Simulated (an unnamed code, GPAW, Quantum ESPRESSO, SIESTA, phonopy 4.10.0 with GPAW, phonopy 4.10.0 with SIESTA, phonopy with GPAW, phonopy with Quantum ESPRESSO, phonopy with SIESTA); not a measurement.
# BeSi3 (Pm-3m): zone-centre modes from displaced atoms, part 2 of 2

Wanted: relaxed cell and Γ modes of BeSi3 (Pm-3m), from more than one program.

Quantum ESPRESSO 7.5; DFT LDA, scalar-relativistic, plane waves, PseudoDojo norm-conserving pseudopotentials (first level; the others are named where they enter).

So far, highest optical zone-centre mode (no LO-TO term) (cm⁻¹): step 5 (from forces to phonons, Quantum ESPRESSO LDA (own cell)) 348.

The structure was built from a prototype and need not be the compound's stable phase.

## 7. From forces to phonons, GPAW LDA

Level of this step: DFT LDA, scalar-relativistic, plane waves, GPAW PAW setups (phonopy 4.10.0 with GPAW).

Contents of phonons.py:

```python
import numpy as np
import phonopy

ph = phonopy.load('phonopy_disp.yaml', produce_fc=False, is_nac=False)
f = np.load('forces.npy')
ph.forces = f - f.mean(axis=1, keepdims=True)
ph.produce_force_constants()
ph.symmetrize_force_constants()
ph.run_qpoints([[0, 0, 0]])
print('THz', np.round(ph.qpoints.frequencies[0], 3))
ph.set_irreps([0, 0, 0], degeneracy_tolerance=0.05)
ph.show_irreps()
```

Command:

```console
$ python phonons.py
```

Log:

```text
THz [-3.027 -3.027 -3.027 -1.547 -1.547 -1.547 -0.    -0.     0.    10.59
 10.59  10.59 ]

-------------------------------
  Irreducible representations
-------------------------------
q-point: [0. 0. 0.]
Point group: m-3m
Point group at q-point: m-3m

Original rotation matrices:

     1         2         3         4         5         6
 --------  --------  --------  --------  --------  --------
  1  0  0  -1  0  0   0 -1  0   0  1  0  -1  0  0   1  0  0
  0  1  0   0 -1  0   1  0  0  -1  0  0   0 -1  0   0  1  0
  0  0  1   0  0 -1   0  0  1   0  0 -1   0  0  1   0  0 -1

     7         8         9        10        11        12
 --------  --------  --------  --------  --------  --------
  0  1  0   0 -1  0   1  0  0  -1  0  0   0 -1  0   0  1  0
 -1  0  0   1  0  0   0 -1  0   0  1  0  -1  0  0   1  0  0
  0  0  1   0  0 -1   0  0 -1   0  0  1   0  0 -1   0  0  1

    13        14        15        16        17        18
 --------  --------  --------  --------  --------  --------
 -1  0  0   1  0  0   0  1  0   0 -1  0   0  0  1   0  0 -1
  0  1  0   0 -1  0   1  0  0  -1  0  0   1  0  0  -1  0  0
  0  0 -1   0  0  1   0  0 -1   0  0  1   0  1  0   0 -1  0

    19        20        21        22        23        24
 --------  --------  --------  --------  --------  --------
  0  0  1   0  0 -1   0  0  1   0  0 -1   0  0  1   0  0 -1
  0 -1  0   0  1  0  -1  0  0   1  0  0   0  1  0   0 -1  0
  1  0  0  -1  0  0   0 -1  0   0  1  0  -1  0  0   1  0  0

    25        26        27        28        29        30
 --------  --------  --------  --------  --------  --------
  0  0 -1   0  0  1   0  0 -1   0  0  1   0  0 -1   0  0  1
  1  0  0  -1  0  0   0 -1  0   0  1  0  -1  0  0   1  0  0
  0 -1  0   0  1  0  -1  0  0   1  0  0   0  1  0   0 -1  0

    31        32        33        34        35        36
 --------  --------  --------  --------  --------  --------
  0  0 -1   0  0  1   0  1  0   0 -1  0   1  0  0  -1  0  0
[...]
37        38        39        40        41        42
 --------  --------  --------  --------  --------  --------
[...]
43        44        45        46        47        48
 --------  --------  --------  --------  --------  --------
[...]
Transformation matrix:

 1.000  0.000  0.000
 0.000  1.000  0.000
 0.000  0.000  1.000

Rotation matrices after transformation matrix:

     E         i        C4        S4       C4^2       sgh
 --------  --------  --------  --------  --------  --------
[...]
C4        S4       C4^2       sgh       C2        sgd
 --------  --------  --------  --------  --------  --------
[...]
C4^2       sgh       C2        sgd       C3        S6
 --------  --------  --------  --------  --------  --------
[...]
C2        sgd       C3        S6        C4        S4
 --------  --------  --------  --------  --------  --------
[...]
C3        S6        C2        sgd       C3        S6
 --------  --------  --------  --------  --------  --------
[...]
C4        S4        C3        S6        C4        S4
 --------  --------  --------  --------  --------  --------
[...]
0  1  0   0 -1  0   0  0  1   0  0 -1   0  0  1   0  0 -1
  1  0  0  -1  0  0   1  0  0  -1  0  0   0 -1  0   0  1  0

    C3        S6        C2        sgd       C3        S6
 --------  --------  --------  --------  --------  --------
  0 -1  0   0  1  0  -1  0  0   1  0  0   0 -1  0   0  1  0
  0  0  1   0  0 -1   0  0  1   0  0 -1   0  0 -1   0  0  1
 -1  0  0   1  0  0   0  1  0   0 -1  0   1  0  0  -1  0  0

    C2        sgd       C3        S6        C4        S4
 --------  --------  --------  --------  --------  --------
 -1  0  0   1  0  0   0  1  0   0 -1  0   1  0  0  -1  0  0
  0  0 -1   0  0  1   0  0 -1   0  0  1   0  0 -1   0  0  1
  0 -1  0   0  1  0  -1  0  0   1  0  0   0  1  0   0 -1  0

Character table:

  1 (  -3.027): T1u
    ( 3,   0.0) ( 3, 180.0) ( 1,   0.0) ( 1, 180.0) ( 1, 180.0) ( 1,   0.0)
    ( 1,   0.0) ( 1, 180.0) ( 1, 180.0) ( 1,   0.0) ( 1, 180.0) ( 1,   0.0)
    ( 1, 180.0) ( 1,   0.0) ( 1, 180.0) ( 1,   0.0) ( 0,   0.0) ( 0,   0.0)
    ( 1, 180.0) ( 1,   0.0) ( 0,   0.0) ( 0,   0.0) ( 1,   0.0) ( 1, 180.0)
    ( 0,   0.0) ( 0,   0.0) ( 1, 180.0) ( 1,   0.0) ( 0,   0.0) ( 0,   0.0)
    ( 1,   0.0) ( 1, 180.0) ( 0,   0.0) ( 0,   0.0) ( 1,   0.0) ( 1, 180.0)
    ( 0,   0.0) ( 0,   0.0) ( 1, 180.0) ( 1,   0.0) ( 0,   0.0) ( 0,   0.0)
    ( 1, 180.0) ( 1,   0.0) ( 0,   0.0) ( 0,   0.0) ( 1,   0.0) ( 1, 180.0)

  4 (  -1.547): T2u
    ( 3,   0.0) ( 3, 180.0) ( 1, 180.0) ( 1,   0.0) ( 1, 180.0) ( 1,   0.0)
    ( 1, 180.0) ( 1,   0.0) ( 1, 180.0) ( 1,   0.0) ( 1,   0.0) ( 1, 180.0)
    ( 1, 180.0) ( 1,   0.0) ( 1,   0.0) ( 1, 180.0) ( 0,   0.0) ( 0,   0.0)
    ( 1,   0.0) ( 1, 180.0) ( 0,   0.0) ( 0,   0.0) ( 1, 180.0) ( 1,   0.0)
    ( 0,   0.0) ( 0,   0.0) ( 1,   0.0) ( 1, 180.0) ( 0,   0.0) ( 0,   0.0)
    ( 1, 180.0) ( 1,   0.0) ( 0,   0.0) ( 0,   0.0) ( 1, 180.0) ( 1,   0.0)
    ( 0,   0.0) ( 0,   0.0) ( 1,   0.0) ( 1, 180.0) ( 0,   0.0) ( 0,   0.0)
    ( 1,   0.0) ( 1, 180.0) ( 0,   0.0) ( 0,   0.0) ( 1, 180.0) ( 1,   0.0)

  7 (  -0.000): T1u
[...]
10 (  10.590): T1u
    ( 3,   0.0) ( 3, 180.0) ( 1,   0.0) ( 1, 180.0) ( 1, 180.0) ( 1,   0.0)
    ( 1,   0.0) ( 1, 180.0) ( 1, 180.0) ( 1,   0.0) ( 1, 180.0) ( 1,   0.0)
    ( 1, 180.0) ( 1,   0.0) ( 1, 180.0) ( 1,   0.0) ( 0,   0.0) ( 0,   0.0)
    ( 1, 180.0) ( 1,   0.0) ( 0,   0.0) ( 0,   0.0) ( 1,   0.0) ( 1, 180.0)
    ( 0,   0.0) ( 0,   0.0) ( 1, 180.0) ( 1,   0.0) ( 0,   0.0) ( 0,   0.0)
    ( 1,   0.0) ( 1, 180.0) ( 0,   0.0) ( 0,   0.0) ( 1,   0.0) ( 1, 180.0)
    ( 0,   0.0) ( 0,   0.0) ( 1, 180.0) ( 1,   0.0) ( 0,   0.0) ( 0,   0.0)
    ( 1, 180.0) ( 1,   0.0) ( 0,   0.0) ( 0,   0.0) ( 1,   0.0) ( 1, 180.0)
```

Worked out from the results:

```yaml
highest_optical_zone_centre_mode_no_lo_to_term: 353.2 cm⁻¹
lowest_optical_zone_centre_mode: -101.0 cm⁻¹
```

No LO-TO term; unit eigenvectors of the mass-weighted matrix. Modes at Γ, with each element's share of the kinetic energy (negative means imaginary):

```csv
mode,frequency (cm⁻¹),symmetry,Be %,Si %
1,-101.0,T1u,70,30
2,-101.0,T1u,70,30
3,-101.0,T1u,70,30
4,-51.6,T2u,0,100
5,-51.6,T2u,0,100
6,-51.6,T2u,0,100
7,0.0,T1u,10,90
8,0.0,T1u,10,90
9,0.0,T1u,10,90
10,353.2,T1u,20,80
11,353.2,T1u,20,80
12,353.2,T1u,20,80
```

The highest optical mode goes from 348 cm⁻¹ in the first level to 353 cm⁻¹ in the same cell.

## 8. Side by side: Quantum ESPRESSO LDA PseudoDojo 76 (own cell) and GPAW LDA 650

Both runs label their modes, so like is set beside like.

Numbers from this step:

| Item | Value |
| --- | --- |
| root-mean-square difference | 5.79 cm⁻¹ |
| largest difference | 7.42 cm⁻¹ |

Optical modes, paired by symmetry label. Frequencies side by side, by row:

| q (reciprocal lattice) | mode | Quantum ESPRESSO LDA PseudoDojo 76 (own cell) (cm⁻¹) | GPAW LDA 650 (cm⁻¹) |
| --- | --- | --- | --- |
| 0 0 0 | 1 | -108.4 | -101 |
| 0 0 0 | 2 | -108.4 | -101 |
| 0 0 0 | 3 | -108.4 | -101 |
| 0 0 0 | 4 | -55.37 | -51.6 |
| 0 0 0 | 5 | -55.37 | -51.6 |
| 0 0 0 | 6 | -55.37 | -51.6 |
| 0 0 0 | 10 | 347.6 | 353.2 |
| 0 0 0 | 11 | 347.6 | 353.2 |
| 0 0 0 | 12 | 347.6 | 353.2 |

The largest difference on the solved modes is 7.4 cm⁻¹, 2.1 % of the first level's highest frequency, on a mode that goes from 108i to 101i cm⁻¹.

## 9. Relaxing the cell, SIESTA LDA DZP

A level has its own equilibrium cell, which is sought here; levels that aren't relaxed below take the first one's cell. Strictly confined atomic orbitals (DZP) keep the basis small; forces then carry an error of the basis and a ripple from the real-space grid.

This step: DFT LDA, numerical atomic orbitals (DZP), PseudoDojo norm-conserving pseudopotentials converted to PSML (SIESTA 5.4.2).

Contents of relax.py:

```python
import os
import numpy as np
from ase.io import read, write
from ase.units import Rydberg
from ase.calculators.siesta import Siesta
from ase.calculators.siesta.parameters import Species
from ase.constraints import FixSymmetry
from ase.optimize import BFGS
from ase.filters import FrechetCellFilter

def calculator(label):
    return Siesta(label='siesta', directory=label, command='mpirun -n 4 siesta < PREFIX.fdf > PREFIX.out', xc='PW92', basis_set='DZP',
                  energy_shift=0.01 * Rydberg, mesh_cutoff=800 * Rydberg, spin='non-polarized', pseudo_path=os.path.abspath('pseudo'), symlink_pseudos=True,
                  species=[Species(symbol=e, basis_set='DZP', pseudopotential=e + '.psml') for e in ['Be', 'Si']],
                  fdf_arguments={'kgrid.MonkhorstPack': ['12 0 0 0.0', '0 12 0 0.0', '0 0 12 0.0'], 'SCF.DM.Tolerance': 1e-6, 'MaxSCFIterations': 200, 'SCF.MustConverge': True,
                                 'ElectronicTemperature': '0.1 eV', 'SCF.Mixer.Weight': 0.2, 'SCF.Mixer.History': 8, 'Diag.ParallelOverK': True, 'PAO.Polarization.NonPerturbative': True,
                                 'Grid.CellSampling': ['0.5 0.5 0.0', '0.5 0.0 0.5', '0.0 0.5 0.5']})

atoms = read('POSCAR')
atoms.set_constraint(FixSymmetry(atoms, symprec=1e-3))
atoms.calc = calculator('relax')
opt = BFGS(FrechetCellFilter(atoms), trajectory='relax.traj')
if not opt.run(fmax=0.002, steps=80):
    raise RuntimeError('relaxation not converged')
print('cell', atoms.cell.cellpar().round(4), 'volume per atom', round(atoms.get_volume() / len(atoms), 4))
```

Contents of POSCAR:

```
Be Si
 1.0000000000000000
     3.6619504000000016    0.0000000000000000    0.0000000000000000
     0.0000000000000000    3.6619504000000016    0.0000000000000000
     0.0000000000000000    0.0000000000000000    3.6619504000000016
 Be  Si 
   1   3
Direct
  0.0000000000000000  0.0000000000000000  0.0000000000000000
  0.0000000000000000  0.5000000000000000  0.5000000000000000
  0.5000000000000000  0.0000000000000000  0.5000000000000000
  0.5000000000000000  0.5000000000000000  0.0000000000000000
```

Command:

```console
$ python relax.py
```

Log:

```text
[clock times left out]
Step          Energy          fmax
BFGS:    0     -721.246180        0.169806
BFGS:    1     -721.247354        0.156006
BFGS:    2     -721.253601        0.001736
cell [ 3.6894  3.6894  3.6894 90.     90.     90.    ] volume per atom 12.5545
```

The steps of the relaxation:

| step | energy less that of the first step (eV) | volume (Å³) |
| --- | --- | --- |
| 1 | 0.0000 | 49.11 |
| 2 | -0.0012 | 49.20 |
| 3 | -0.0074 | 50.22 |

| conventional cell, symmetrised | before | after | change |
| --- | --- | --- | --- |
| a (Å) | 3.662 | 3.689 | +0.7 % |
| b (Å) | 3.662 | 3.689 | +0.7 % |
| c (Å) | 3.662 | 3.689 | +0.7 % |
| volume (Å³/atom) | 12.28 | 12.55 | +2.3 % |

The relaxed structure:

```
CELL_PARAMETERS angstrom
3.68938 0.00000 0.00000
0.00000 3.68938 0.00000
0.00000 0.00000 3.68938
ATOMIC_POSITIONS crystal
Be 0.00000 0.00000 0.00000
Si 0.00000 0.50000 0.50000
Si 0.50000 0.00000 0.50000
Si 0.50000 0.50000 0.00000
```

Numbers from this step:

| Quantity | Value |
| --- | --- |
| volume per atom | 12.55 Å³ |

Its volume is 2.3 % above that of the first level.

## 10. Forces on displaced atoms, SIESTA LDA DZP (own cell)

Contents of forces.py:

```python
import os
import numpy as np
from ase.io import read, write
from ase.units import Rydberg
from ase.calculators.siesta import Siesta
from ase.calculators.siesta.parameters import Species
from glob import glob

def calculator(label):
    return Siesta(label='siesta', directory=label, command='mpirun -n 4 siesta < PREFIX.fdf > PREFIX.out', xc='PW92', basis_set='DZP',
                  energy_shift=0.01 * Rydberg, mesh_cutoff=800 * Rydberg, spin='non-polarized', pseudo_path=os.path.abspath('pseudo'), symlink_pseudos=True,
                  species=[Species(symbol=e, basis_set='DZP', pseudopotential=e + '.psml') for e in ['Be', 'Si']],
                  fdf_arguments={'kgrid.MonkhorstPack': ['12 0 0 0.0', '0 12 0 0.0', '0 0 12 0.0'], 'SCF.DM.Tolerance': 1e-6, 'MaxSCFIterations': 200, 'SCF.MustConverge': True,
                                 'ElectronicTemperature': '0.1 eV', 'SCF.Mixer.Weight': 0.2, 'SCF.Mixer.History': 8, 'Diag.ParallelOverK': True, 'PAO.Polarization.NonPerturbative': True,
                                 'Grid.CellSampling': ['0.5 0.5 0.0', '0.5 0.0 0.5', '0.0 0.5 0.5']})

forces = []
for name in sorted(glob('POSCAR-*')):
    atoms = read(name, format='vasp')
    atoms.calc = calculator(name.replace('POSCAR', 'disp'))
    forces.append(atoms.get_forces())
    print(name, 'energy', round(atoms.get_potential_energy(), 6), 'eV  largest force', round(float(abs(forces[-1]).max()), 5), 'eV/A', flush=True)
np.save('forces.npy', np.array(forces))
```

Contents of POSCAR:

```
Be Si
 1.0000000000000000
     3.6893798999999974    0.0000000000000000    0.0000000000000000
     0.0000000000000000    3.6893798999999974    0.0000000000000000
     0.0000000000000000    0.0000000000000000    3.6893798999999974
 Be  Si 
   1   3
Direct
  0.0000000000000000  0.0000000000000000  0.0000000000000000
  0.0000000000000000  0.4999999999999999  0.4999999999999999
  0.4999999999999999  0.0000000000000000  0.4999999999999999
  0.4999999999999999  0.4999999999999999  0.0000000000000000
```

Contents of displace.py:

```python
import phonopy
from phonopy.interface.calculator import read_crystal_structure, write_supercells_with_displacements

cell, info = read_crystal_structure('POSCAR', interface_mode='vasp')
ph = phonopy.Phonopy(cell, supercell_matrix=[1, 1, 1], primitive_matrix='P')
ph.generate_displacements(distance=0.02)
write_supercells_with_displacements('vasp', ph.supercell, ph.supercells_with_displacements)
ph.save('phonopy_disp.yaml')
print(len(ph.supercells_with_displacements), 'displaced supercells of', len(ph.supercell), 'atoms')
```

Command:

```console
$ python displace.py
$ python forces.py
```

Log:

```text
POSCAR-001 energy -721.200212 eV  largest force 0.05257 eV/A
POSCAR-002 energy -721.199779 eV  largest force 0.05794 eV/A
```

Hardware: 4 MPI ranks.

Worked out from the results:

- net force left over, by displaced cell: 6.00e-5, 2.00e-5 eV/Å

The largest force components lie between 0.053 and 0.058 eV/Å.

## 11. Force constants by phonopy, SIESTA LDA DZP (own cell)

phonons.py is that of step 7.

Command:

```console
$ python phonons.py
```

Log:

```text
THz [-3.487 -3.487 -3.487 -3.472 -3.472 -3.472 -0.    -0.     0.    10.694
 10.694 10.694]

-------------------------------
  Irreducible representations
-------------------------------
q-point: [0. 0. 0.]
Point group: m-3m
Point group at q-point: m-3m

Original rotation matrices:

     1         2         3         4         5         6
 --------  --------  --------  --------  --------  --------
  1  0  0  -1  0  0   0 -1  0   0  1  0  -1  0  0   1  0  0
  0  1  0   0 -1  0   1  0  0  -1  0  0   0 -1  0   0  1  0
  0  0  1   0  0 -1   0  0  1   0  0 -1   0  0  1   0  0 -1

     7         8         9        10        11        12
 --------  --------  --------  --------  --------  --------
[...]
13        14        15        16        17        18
 --------  --------  --------  --------  --------  --------
[...]
37        38        39        40        41        42
[...]
43        44        45        46        47        48
[...]
Transformation matrix:

 1.000  0.000  0.000
 0.000  1.000  0.000
 0.000  0.000  1.000
[...]
C4^2       sgh       C2        sgd       C3        S6
[...]
C2        sgd       C3        S6        C4        S4
[...]
C3        S6        C2        sgd       C3        S6
[...]
C4        S4        C3        S6        C4        S4
[...]
C3        S6        C2        sgd       C3        S6
 --------  --------  --------  --------  --------  --------
[...]
C2        sgd       C3        S6        C4        S4
 --------  --------  --------  --------  --------  --------
[...]
0  0 -1   0  0  1   0  0 -1   0  0  1   0  0 -1   0  0  1
  0 -1  0   0  1  0  -1  0  0   1  0  0   0  1  0   0 -1  0

Character table:

  1 (  -3.487): Not found. Try adjusting tolerance value in IRREPS.
    ( 6,   0.0) ( 6, 180.0) ( 0,   0.0) ( 0,   0.0) ( 2, 180.0) ( 2,   0.0)
    ( 0,   0.0) ( 0,   0.0) ( 2, 180.0) ( 2,   0.0) ( 0,   0.0) ( 0,   0.0)
    ( 2, 180.0) ( 2,   0.0) ( 0,   0.0) ( 0,   0.0) ( 0,   0.0) ( 0,   0.0)
[...]
7 (  -0.000): T1u
[...]
10 (  10.694): T1u
[...]
( 0,   0.0) ( 0,   0.0) ( 1, 180.0) ( 1,   0.0) ( 0,   0.0) ( 0,   0.0)
    ( 1, 180.0) ( 1,   0.0) ( 0,   0.0) ( 0,   0.0) ( 1,   0.0) ( 1, 180.0)
```

Numbers from this step:

| Item | Value |
| --- | --- |
| highest optical zone-centre mode (no LO-TO term) | 356.7 cm⁻¹ |
| lowest optical zone-centre mode | -116.3 cm⁻¹ |

No LO-TO term; unit eigenvectors of the mass-weighted matrix. The modes at Γ (shares of kinetic energy by element, %) (negative means imaginary):

```csv
mode,frequency (cm⁻¹),Be %,Si %
1,-116.3,64,36
2,-116.3,64,36
3,-116.3,64,36
4,-115.8,0,100
5,-115.8,0,100
6,-115.8,0,100
7,0.0,10,90
8,0.0,10,90
9,0.0,10,90
10,356.7,26,74
11,356.7,26,74
12,356.7,26,74
```

The highest optical mode goes from 348 cm⁻¹ in the first level to 357 cm⁻¹, in a cell 2.3 % larger.

## 12. The two compared: Quantum ESPRESSO LDA PseudoDojo 76 (own cell) and SIESTA LDA DZP (own cell)

Modes are paired by rank here, not by symmetry.

Worked out from the results:

| Property | Result |
| --- | --- |
| root-mean-square difference | 35.58 cm⁻¹ |
| largest difference | 60.43 cm⁻¹ |

Mode numbers are those of the first run; the acoustic modes at Γ are left out. Frequencies side by side, by row:

| q (reciprocal lattice) | mode | Quantum ESPRESSO LDA PseudoDojo 76 (own cell) (cm⁻¹) | SIESTA LDA DZP (own cell) (cm⁻¹) |
| --- | --- | --- | --- |
| 0 0 0 | 1 | -108.4 | -116.3 |
| 0 0 0 | 2 | -108.4 | -116.3 |
| 0 0 0 | 3 | -108.4 | -116.3 |
| 0 0 0 | 4 | -55.37 | -115.8 |
| 0 0 0 | 5 | -55.37 | -115.8 |
| 0 0 0 | 6 | -55.37 | -115.8 |
| 0 0 0 | 10 | 347.6 | 356.7 |
| 0 0 0 | 11 | 347.6 | 356.7 |
| 0 0 0 | 12 | 347.6 | 356.7 |

The largest difference on the solved modes is 60.4 cm⁻¹, 17 % of the first level's highest frequency, between 55i and 116i cm⁻¹ as paired by rank.

## 13. The ladder

Results are set side by side.

Optical modes at the zone centre, no LO-TO term. Levels:

```
                                        level  volume (Å³/atom)  highest (cm⁻¹)  median (cm⁻¹)  lowest optical (cm⁻¹)  imaginary modes
Quantum ESPRESSO LDA PseudoDojo 76 (own cell)             12.28           347.6          -55.4                 -108.4                6
                                 GPAW LDA 650             12.28           353.2          -51.6                   -101                6
                    SIESTA LDA DZP (own cell)             12.55           356.7         -115.8                 -116.3                6
```

The highest mode spans 347.6 to 356.7 cm⁻¹ over the rows.

## 14. Summary of results

| Item | Value |
| --- | --- |
| space group after relaxation | Pm-3m |
| highest and lowest optical mode, Quantum ESPRESSO LDA PseudoDojo 76 (own cell) | 348 and -108 cm⁻¹ |
| highest and lowest optical mode, GPAW LDA 650 | 353 and -101 cm⁻¹ |
| highest and lowest optical mode, SIESTA LDA DZP (own cell) | 357 and -116 cm⁻¹ |
| highest optical zone-centre mode (no LO-TO term) (first level) | 347.6 cm⁻¹ |

What this shows: With Quantum ESPRESSO LDA the optical modes of BeSi3 at the zone centre run from 108i to 348 cm⁻¹, so the structure is a saddle point at this level. In the first level's cell, GPAW LDA 650 misses Quantum ESPRESSO LDA PseudoDojo 76 by 1.7 % of its highest frequency (root mean square). Each in its own relaxed cell, SIESTA LDA DZP misses Quantum ESPRESSO LDA PseudoDojo 76 by 10 % of its highest frequency (root mean square). GPAW LDA 650 and SIESTA LDA DZP (own cell) stand 11 % apart by the same measure. Imaginary modes count as negative numbers here; near zero a small change of the force constants moves a frequency far, so these shares overstate differences in soft modes and another measure could rank the levels otherwise. Where modes are paired by rank, a crossing of modes can hide larger changes than these shares show. Every level has imaginary modes at the zone centre, so this structure is a saddle point. These are harmonic frequencies at zero temperature: anharmonic shifts and linewidths and thermal expansion are left out. In a metal the frequencies hang on the k mesh and the smearing, most of all near Kohn anomalies. The unnamed code's run uses PAW files made for PBE under another functional. The structure is a hypothetical one, built on a prototype. The electrons are smeared by 0.1 eV in the forces, which acts like an electron temperature; in a metal or semimetal, modes can move by several per cent with it and with the k mesh.

[Host names and launcher messages were left out of these logs when they were recorded.]

[Logs are printed without paths, hosts, clocks, repeated set-up lines and the standing remarks that a program may print on its own settings, such as how far it seeks lower states.]

[Hosts, paths, dates, database ids (printed as entryN), source tags and the programs' standing remarks are cut or masked in the printed files.]
